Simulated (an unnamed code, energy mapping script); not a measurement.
# KCrO2 in the alpha-NaFeO2 structure: exchange couplings from total energies, part 2 of 3

Wanted: the magnetic order of KCrO2 in the alpha-NaFeO2 structure, its couplings and an estimate of its ordering temperature, by PBE+U (2.8 eV).

PBE with U = 2.8 eV on Cr d, ortho-atomic projectors, SCF threshold 1e-05 eV, cutoff 650 eV; plane waves, U on orthogonalised atomic orbitals unless named otherwise, collinear spin, no spin–orbit coupling.

So far. Step 3 (Parallel start in cell A (8 atoms)): The run ends ferromagnetic. Step 4 (Run 2 (compensated +−; cell A, 8 atoms)): The run ends antiferromagnetic, 6.82 meV a magnetic atom above the parallel order of its cell.

## 5. Order 3: parallel, cell B of 12 atoms

A new cell needs its own zero of energy.

input.yaml

```yaml
crystal:
  lattice:
    - [-3.083977944, 0.0, 0.0]
    - [0.0, -3.561070992, -5.92005113]
    - [1.541988972, -4.45133874, 5.92005113]
  atoms:
    - { symbol: K, position: [0.333333333, 0.666666667, 0.666666667] }
    - { symbol: K, position: [0.666666667, 0.333333333, 0.333333333] }
    - { symbol: K, position: [0.0, 0.0, 0.0] }
    - { symbol: Cr, position: [0.666666667, 0.833333333, 0.333333333], spin: 3.0 }
    - { symbol: Cr, position: [0.0, 0.5, 0.0], spin: 3.0 }
    - { symbol: Cr, position: [0.333333333, 0.166666667, 0.666666667], spin: 3.0 }
    - { symbol: O, position: [0.482635643, 0.293410893, 0.965271285] }
    - { symbol: O, position: [0.815968976, 0.96007756, 0.631937952] }
    - { symbol: O, position: [0.149302309, 0.626744227, 0.298604619] }
    - { symbol: O, position: [0.850697691, 0.373255773, 0.701395381] }
    - { symbol: O, position: [0.184031024, 0.03992244, 0.368062048] }
    - { symbol: O, position: [0.517364357, 0.706589107, 0.034728715] }
magnetization:
  spin_polarized: true
kpoints:
  mp_grid: { grid: [9, 4, 9] }
hamiltonian:
  xc: pbe
  hubbard:
    sites:
      - { species: Cr, l: d, u_eff: 2.8 }
      - { site: 3, l: d, u_eff: 2.8, starting_ns: [{ spin: up, occupation_matrix: cr2_major }, { spin: down, occupation_matrix: cr2_minor }] }
      - { site: 4, l: d, u_eff: 2.8, starting_ns: [{ spin: up, occupation_matrix: cr2_major }, { spin: down, occupation_matrix: cr2_minor }] }
      - { site: 5, l: d, u_eff: 2.8, starting_ns: [{ spin: up, occupation_matrix: cr2_major }, { spin: down, occupation_matrix: cr2_minor }] }
    projectors: ortho-atomic
    occupation_matrices:
      cr2_major:
        matrix:
          - [0.988, 0.0, 0.0, 0.0, 0.0]
          - [0.0, 0.605, 0.0, 0.0, 0.316]
          - [0.0, 0.0, 0.605, 0.316, 0.0]
          - [0.0, 0.0, 0.316, 0.727, 0.0]
          - [0.0, 0.316, 0.0, 0.0, 0.727]
      cr2_minor:
        matrix:
          - [0.077, 0.0, 0.0, 0.0, 0.0]
          - [0.0, 0.164, 0.0, 0.0, -0.073]
          - [0.0, 0.0, 0.164, -0.073, 0.0]
          - [0.0, 0.0, -0.073, 0.144, 0.0]
          - [0.0, -0.073, 0.0, 0.0, 0.144]
scf:
  occupations: { method: fermi_dirac, width: 0.05 }
  convergence: { dr2_threshold: 1.0e-05 }
output:
  eigenvalues: true
basis:
  ecutwfc: 650.0
```

Command:

```sh
$ dft run input.yaml --threads 4 --pin off --max-ram 8192MiB --backend cpu --events-out ev --progress --plain --runs-dir out
```

Numbers of over 12 decimals in the logs are rounded to 6 here.

Output:

```text
[...]
Crystal: 12 atoms, lattice volume = 146.285 Å³
Basis set: ecut = 650 eV, 5517 PW (Γ)
Bands: 69, of which v1, the nominal top of the filled ones, is band 53 counted from 1 (52 counted from 0)
Symmetry: 12 space group operations
[...]
k-points: 95 of 324
[...]
Starting moments: Σ|m| = 9 μB on 3 of 12 sites
[...]
k-point 0 ↑: bands = [... 49 lower, 8.7890, 8.9234, 8.9234, 9.1987, 9.1987, 9.5844, 9.5844, 9.7118, ... 12 higher]
  k-point 1 ↑: bands = [... 49 lower, 8.8318, 8.8523, 8.9916, 9.0978, 9.2741, 9.4912, 9.6893, 9.7373, ... 12 higher]
  k-point 2 ↑: bands = [... 49 lower, 8.8319, 8.9789, 8.9839, 9.0142, 9.3161, 9.4075, 9.7983, 9.7987, ... 12 higher]
  k-point 94 ↓: bands = [... 49 lower, 13.3581, 13.7969, 14.3319, 14.4121, 14.4747, 14.4747, 14.5044, 14.5044, ... 12 higher]
Occupation matrices written to <dir>
[key lines of the parts left out:]
SCF converged after 14 iterations
Magnetization: 9.0000 μB (57.0000 up, 48.0000 down)
Free energy (F): -18152.894799 eV
Fermi energy:    11.320810 eV
```

It took 2.6 min on 4 threads of Arm Neoverse V1, shared host; peak memory 3 GiB.

The run ends ferromagnetic. For each magnetic atom its energy differs from the parallel run of the first cell by 0.01 meV, an error that one common reference would have brought in.

## 6. Uncompensated ++− start in cell B (12 atoms)

This order reverses 2.67 of the 6 neighbours at 3.08 Å, 4 of the 6 neighbours at 5.34 Å and 6.67 of the 12 neighbours at 6.17 Å, counted for an average magnetic atom.

input.yaml: that of step 5 with these lines changed.

```diff
@@ -11,3 +11,3 @@
     - { symbol: Cr, position: [0.0, 0.5, 0.0], spin: 3.0 }
-    - { symbol: Cr, position: [0.333333333, 0.166666667, 0.666666667], spin: 3.0 }
+    - { symbol: Cr, position: [0.333333333, 0.166666667, 0.666666667], spin: -3.0 }
     - { symbol: O, position: [0.482635643, 0.293410893, 0.965271285] }
@@ -29,3 +29,3 @@
       - { site: 4, l: d, u_eff: 2.8, starting_ns: [{ spin: up, occupation_matrix: cr2_major }, { spin: down, occupation_matrix: cr2_minor }] }
-      - { site: 5, l: d, u_eff: 2.8, starting_ns: [{ spin: up, occupation_matrix: cr2_major }, { spin: down, occupation_matrix: cr2_minor }] }
+      - { site: 5, l: d, u_eff: 2.8, starting_ns: [{ spin: up, occupation_matrix: cr2_minor }, { spin: down, occupation_matrix: cr2_major }] }
     projectors: ortho-atomic
```

Output:

```text
[...]
Crystal: 12 atoms, lattice volume = 146.285 Å³
Basis set: ecut = 650 eV, 5517 PW (Γ)
Bands: 69, of which v1, the nominal top of the filled ones, is band 53 counted from 1 (52 counted from 0)
Symmetry: 4 space group operations
[...]
k-points: 95 of 324
[...]
Starting moments: Σ|m| = 9 μB on 3 of 12 sites
[...]
k-point 1 ↑: bands = [... 49 lower, 8.8879, 8.9188, 9.1811, 9.5031, 9.6591, 12.7653, 13.1732, 13.3239, ... 12 higher]
  k-point 2 ↑: bands = [... 49 lower, 8.9364, 8.9888, 9.1854, 9.4595, 9.7627, 12.7457, 13.1430, 13.3135, ... 12 higher]
  k-point 94 ↓: bands = [... 49 lower, 9.0507, 9.5091, 12.9878, 13.1449, 13.6149, 13.7438, 14.2270, 14.3722, ... 12 higher]
Occupation matrices written to <dir>
[key lines of the parts left out:]
SCF converged after 14 iterations
Magnetization: 3.0000 μB (54.0000 up, 51.0000 down)
Free energy (F): -18152.884508 eV
Fermi energy:    11.287171 eV
```

Wall time 2.5 min (4 threads); peak memory 3 GiB; 9.9 min of CPU time.

The run ends ferrimagnetic, 3.43 meV a magnetic atom above the parallel order of its cell.

## 7. Order 5: parallel, cell C of 8 atoms

The parallel order again, as the reference for this cell.

input.yaml

```yaml
crystal:
  lattice:
    - [1.541988972, -2.670803244, 0.0]
    - [3.083977944, 0.0, 0.0]
    - [1.541988972, -0.890267748, 11.84010226]
  atoms:
    - { symbol: K, position: [0.0, 0.0, 0.0] }
    - { symbol: K, position: [0.5, 0.5, 0.5] }
    - { symbol: Cr, position: [0.75, 0.75, 0.75], spin: 3.0 }
    - { symbol: Cr, position: [0.25, 0.25, 0.25], spin: 3.0 }
    - { symbol: O, position: [0.888023268, 0.888023268, 0.335930196] }
    - { symbol: O, position: [0.388023268, 0.388023268, 0.835930196] }
    - { symbol: O, position: [0.611976732, 0.611976732, 0.164069804] }
    - { symbol: O, position: [0.111976732, 0.111976732, 0.664069804] }
magnetization:
  spin_polarized: true
kpoints:
  mp_grid: { grid: [10, 10, 10] }
hamiltonian:
  xc: pbe
  hubbard:
    sites:
      - { species: Cr, l: d, u_eff: 2.8 }
      - { site: 2, l: d, u_eff: 2.8, starting_ns: [{ spin: up, occupation_matrix: cr2_major }, { spin: down, occupation_matrix: cr2_minor }] }
      - { site: 3, l: d, u_eff: 2.8, starting_ns: [{ spin: up, occupation_matrix: cr2_major }, { spin: down, occupation_matrix: cr2_minor }] }
    projectors: ortho-atomic
    occupation_matrices:
      cr2_major:
        matrix:
          - [0.988, 0.0, 0.0, 0.0, 0.0]
          - [0.0, 0.605, 0.0, 0.0, 0.316]
          - [0.0, 0.0, 0.605, 0.316, 0.0]
          - [0.0, 0.0, 0.316, 0.727, 0.0]
          - [0.0, 0.316, 0.0, 0.0, 0.727]
      cr2_minor:
        matrix:
          - [0.077, 0.0, 0.0, 0.0, 0.0]
          - [0.0, 0.164, 0.0, 0.0, -0.073]
          - [0.0, 0.0, 0.164, -0.073, 0.0]
          - [0.0, 0.0, -0.073, 0.144, 0.0]
          - [0.0, -0.073, 0.0, 0.0, 0.144]
scf:
  occupations: { method: fermi_dirac, width: 0.05 }
  convergence: { dr2_threshold: 1.0e-05 }
output:
  eigenvalues: true
basis:
  ecutwfc: 650.0
```

Output:

```text
[...]
Crystal: 8 atoms, lattice volume = 97.523 Å³
Basis set: ecut = 650 eV, 3649 PW (Γ)
Bands: 46, of which v1, the nominal top of the filled ones, is band 35 counted from 1 (34 counted from 0)
Symmetry: 24 space group operations
[...]
k-points: 116 of 1000
[...]
Starting moments: Σ|m| = 6 μB on 2 of 8 sites
[...]
k-point 0 ↑: bands = [... 31 lower, 8.7099, 8.7099, 8.7167, 8.7890, 8.7890, 9.7118, 9.7948, 13.5156, ... 7 higher]
  k-point 1 ↑: bands = [... 31 lower, 8.6957, 8.7119, 8.7119, 8.7871, 8.7871, 9.7164, 9.7940, 13.5182, ... 7 higher]
  k-point 2 ↑: bands = [... 31 lower, 8.6361, 8.7175, 8.7175, 8.7815, 8.7815, 9.7284, 9.7915, 13.5258, ... 7 higher]
  k-point 115 ↓: bands = [... 31 lower, 7.7571, 13.8527, 13.8527, 14.3572, 14.3572, 14.3852, 14.3852, 14.8417, ... 7 higher]
Occupation matrices written to <dir>
[key lines of the parts left out:]
SCF converged after 13 iterations
Magnetization: 6.0000 μB (38.0000 up, 32.0000 down)
Free energy (F): -12101.929891 eV
Fermi energy:    11.322276 eV
```

The job ended after 67 s (4 threads; peak memory 1.7 GiB).

The run ends ferromagnetic. For each magnetic atom its energy differs from the parallel run of the first cell by 0.00 meV, an error that one common reference would have brought in.

## 8. Order 6: compensated +−, cell C of 8 atoms

This order reverses 0 of the 6 neighbours at 3.08 Å, 0 of the 6 neighbours at 5.34 Å and 6 of the 12 neighbours at 6.17 Å, counted for an average magnetic atom.

input.yaml: that of step 7 with these lines changed.

```diff
@@ -9,3 +9,3 @@
     - { symbol: Cr, position: [0.75, 0.75, 0.75], spin: 3.0 }
-    - { symbol: Cr, position: [0.25, 0.25, 0.25], spin: 3.0 }
+    - { symbol: Cr, position: [0.25, 0.25, 0.25], spin: -3.0 }
     - { symbol: O, position: [0.888023268, 0.888023268, 0.335930196] }
@@ -24,3 +24,3 @@
       - { site: 2, l: d, u_eff: 2.8, starting_ns: [{ spin: up, occupation_matrix: cr2_major }, { spin: down, occupation_matrix: cr2_minor }] }
-      - { site: 3, l: d, u_eff: 2.8, starting_ns: [{ spin: up, occupation_matrix: cr2_major }, { spin: down, occupation_matrix: cr2_minor }] }
+      - { site: 3, l: d, u_eff: 2.8, starting_ns: [{ spin: up, occupation_matrix: cr2_minor }, { spin: down, occupation_matrix: cr2_major }] }
     projectors: ortho-atomic
```

Output:

```text
[...]
Crystal: 8 atoms, lattice volume = 97.523 Å³
Basis set: ecut = 650 eV, 3649 PW (Γ)
Bands: 46, of which v1, the nominal top of the filled ones, is band 35 counted from 1 (34 counted from 0)
Symmetry: 12 space group operations
[...]
k-points: 116 of 1000
[...]
Starting moments: Σ|m| = 6 μB on 2 of 8 sites
[...]
k-point 1 ↑: bands = [... 31 lower, 8.6886, 8.7659, 8.7659, 9.7559, 13.5665, 13.5665, 13.7883, 13.7883, ... 7 higher]
  k-point 2 ↑: bands = [... 31 lower, 8.6693, 8.7619, 8.7619, 9.7602, 13.5670, 13.5670, 13.7882, 13.7882, ... 7 higher]
  k-point 115 ↓: bands = [... 31 lower, 7.7554, 8.3417, 9.3352, 9.6319, 13.0705, 13.0732, 13.8535, 14.3676, ... 7 higher]
Occupation matrices written to <dir>
[key lines of the parts left out:]
SCF converged after 13 iterations
Magnetization: 0.0000 μB (35.0000 up, 35.0000 down)
Free energy (F): -12101.930263 eV
Fermi energy:    11.335706 eV
```

The job ended after 72 s (4 threads; peak memory 1.8 GiB).

The run ends antiferromagnetic, 0.19 meV a magnetic atom below the parallel order of its cell.

## 9. Run 7 (parallel; cell D, 8 atoms)

The parallel order again, as the reference for this cell.

This run holds the same structure in another cell (b 3.084 → 5.342 Å, c 11.973 → 6.182 Å, α 82.6 → 98.3°, β 82.6 → 104.4°, γ 60.0 → 90.0°).

input.yaml

```yaml
crystal:
  lattice:
    - [-3.083977944, 0.0, 0.0]
    - [0.0, 5.341606488, 0.0]
    - [1.541988972, -0.890267748, -5.92005113]
  atoms:
    - { symbol: K, position: [0.0, 0.0, 0.0] }
    - { symbol: K, position: [0.5, 0.5, 0.0] }
    - { symbol: Cr, position: [0.25, 0.75, 0.5], spin: 3.0 }
    - { symbol: Cr, position: [0.75, 0.25, 0.5], spin: 3.0 }
    - { symbol: O, position: [0.664069804, 0.888023268, 0.328139608] }
    - { symbol: O, position: [0.164069804, 0.388023268, 0.328139608] }
    - { symbol: O, position: [0.835930196, 0.611976732, 0.671860392] }
    - { symbol: O, position: [0.335930196, 0.111976732, 0.671860392] }
magnetization:
  spin_polarized: true
kpoints:
  mp_grid: { grid: [9, 5, 9] }
hamiltonian:
  xc: pbe
  hubbard:
    sites:
      - { species: Cr, l: d, u_eff: 2.8 }
      - { site: 2, l: d, u_eff: 2.8, starting_ns: [{ spin: up, occupation_matrix: cr2_major }, { spin: down, occupation_matrix: cr2_minor }] }
      - { site: 3, l: d, u_eff: 2.8, starting_ns: [{ spin: up, occupation_matrix: cr2_major }, { spin: down, occupation_matrix: cr2_minor }] }
    projectors: ortho-atomic
    occupation_matrices:
      cr2_major:
        matrix:
          - [0.988, 0.0, 0.0, 0.0, 0.0]
          - [0.0, 0.605, 0.0, 0.0, 0.316]
          - [0.0, 0.0, 0.605, 0.316, 0.0]
          - [0.0, 0.0, 0.316, 0.727, 0.0]
          - [0.0, 0.316, 0.0, 0.0, 0.727]
      cr2_minor:
        matrix:
          - [0.077, 0.0, 0.0, 0.0, 0.0]
          - [0.0, 0.164, 0.0, 0.0, -0.073]
          - [0.0, 0.0, 0.164, -0.073, 0.0]
          - [0.0, 0.0, -0.073, 0.144, 0.0]
          - [0.0, -0.073, 0.0, 0.0, 0.144]
scf:
  occupations: { method: fermi_dirac, width: 0.05 }
  convergence: { dr2_threshold: 1.0e-05 }
output:
  eigenvalues: true
basis:
  ecutwfc: 650.0
```

Output:

```text
[...]
Crystal: 8 atoms, lattice volume = 97.523 Å³
Basis set: ecut = 650 eV, 3673 PW (Γ)
Bands: 46, of which v1, the nominal top of the filled ones, is band 35 counted from 1 (34 counted from 0)
Symmetry: 8 space group operations
[...]
k-points: 115 of 405
[...]
Starting moments: Σ|m| = 6 μB on 2 of 8 sites
[...]
k-point 0 ↑: bands = [... 31 lower, 8.7166, 8.7749, 8.7890, 8.7890, 8.8013, 9.3628, 9.7118, 13.1107, ... 7 higher]
  k-point 1 ↑: bands = [... 31 lower, 8.6183, 8.7614, 8.7797, 8.7797, 8.8011, 9.3549, 9.7316, 13.0865, ... 7 higher]
  k-point 2 ↑: bands = [... 31 lower, 8.3815, 8.7218, 8.7563, 8.7563, 8.8006, 9.3345, 9.7640, 13.0271, ... 7 higher]
  k-point 114 ↓: bands = [... 31 lower, 8.0388, 13.1079, 13.4063, 14.4658, 14.4725, 14.4983, 14.5132, 14.7071, ... 7 higher]
Occupation matrices written to <dir>
[key lines of the parts left out:]
SCF converged after 14 iterations
Magnetization: 6.0000 μB (38.0000 up, 32.0000 down)
Free energy (F): -12101.929897 eV
Fermi energy:    11.323258 eV
```

Run time: 75 s. Hardware: 4 threads; peak memory 1.7 GiB; 4.8 min of CPU time.

The run ends ferromagnetic. For each magnetic atom its energy differs from the parallel run of the first cell by -0.01 meV, an error that one common reference would have brought in.

## 10. Order 8: compensated +−, cell D of 8 atoms

This order reverses 4 of the 6 neighbours at 3.08 Å, 4 of the 6 neighbours at 5.34 Å and 2 of the 12 neighbours at 6.17 Å, counted for an average magnetic atom.

input.yaml: that of step 9 with these lines changed.

```diff
@@ -9,3 +9,3 @@
     - { symbol: Cr, position: [0.25, 0.75, 0.5], spin: 3.0 }
-    - { symbol: Cr, position: [0.75, 0.25, 0.5], spin: 3.0 }
+    - { symbol: Cr, position: [0.75, 0.25, 0.5], spin: -3.0 }
     - { symbol: O, position: [0.664069804, 0.888023268, 0.328139608] }
@@ -24,3 +24,3 @@
       - { site: 2, l: d, u_eff: 2.8, starting_ns: [{ spin: up, occupation_matrix: cr2_major }, { spin: down, occupation_matrix: cr2_minor }] }
-      - { site: 3, l: d, u_eff: 2.8, starting_ns: [{ spin: up, occupation_matrix: cr2_major }, { spin: down, occupation_matrix: cr2_minor }] }
+      - { site: 3, l: d, u_eff: 2.8, starting_ns: [{ spin: up, occupation_matrix: cr2_minor }, { spin: down, occupation_matrix: cr2_major }] }
     projectors: ortho-atomic
```

Output:

```text
[...]
Crystal: 8 atoms, lattice volume = 97.523 Å³
Basis set: ecut = 650 eV, 3673 PW (Γ)
Bands: 46, of which v1, the nominal top of the filled ones, is band 35 counted from 1 (34 counted from 0)
Symmetry: 4 space group operations
[...]
k-points: 115 of 405
[...]
Starting moments: Σ|m| = 6 μB on 2 of 8 sites
[...]
k-point 1 ↑: bands = [... 31 lower, 8.7441, 8.7442, 8.8391, 9.2998, 13.2208, 13.2492, 13.5864, 13.9662, ... 7 higher]
  k-point 2 ↑: bands = [... 31 lower, 8.7209, 8.7218, 8.8168, 9.3114, 13.1985, 13.2476, 13.4833, 14.1319, ... 7 higher]
  k-point 114 ↓: bands = [... 31 lower, 8.0199, 8.8831, 9.0171, 9.2982, 12.8625, 13.1869, 13.8590, 14.1019, ... 7 higher]
Occupation matrices written to <dir>
[key lines of the parts left out:]
SCF converged after 14 iterations
Magnetization: 0.0000 μB (35.0000 up, 35.0000 down)
Free energy (F): -12101.916325 eV
Fermi energy:    11.243860 eV
```

Wall time 72 s (4 threads); peak memory 1.8 GiB; 4.8 min of CPU time.

The run ends antiferromagnetic, 6.79 meV a magnetic atom above the parallel order of its cell.

[end of part 2 of 3]

[Logs and program files are shortened in this print: banners, set-up blocks, solver, clock and traceback lines can be left out without a mark of their own.]

[Logs are printed without paths, hosts, clocks, repeated set-up lines and the standing remarks that a program may print on its own settings, such as how far it seeks lower states.]

[Hosts, paths, dates, database ids (printed as entryN), source tags and the programs' standing remarks are cut or masked in the printed files.]

[Where a cell is said to come from a database of computed structures, the database is the Materials Project.]
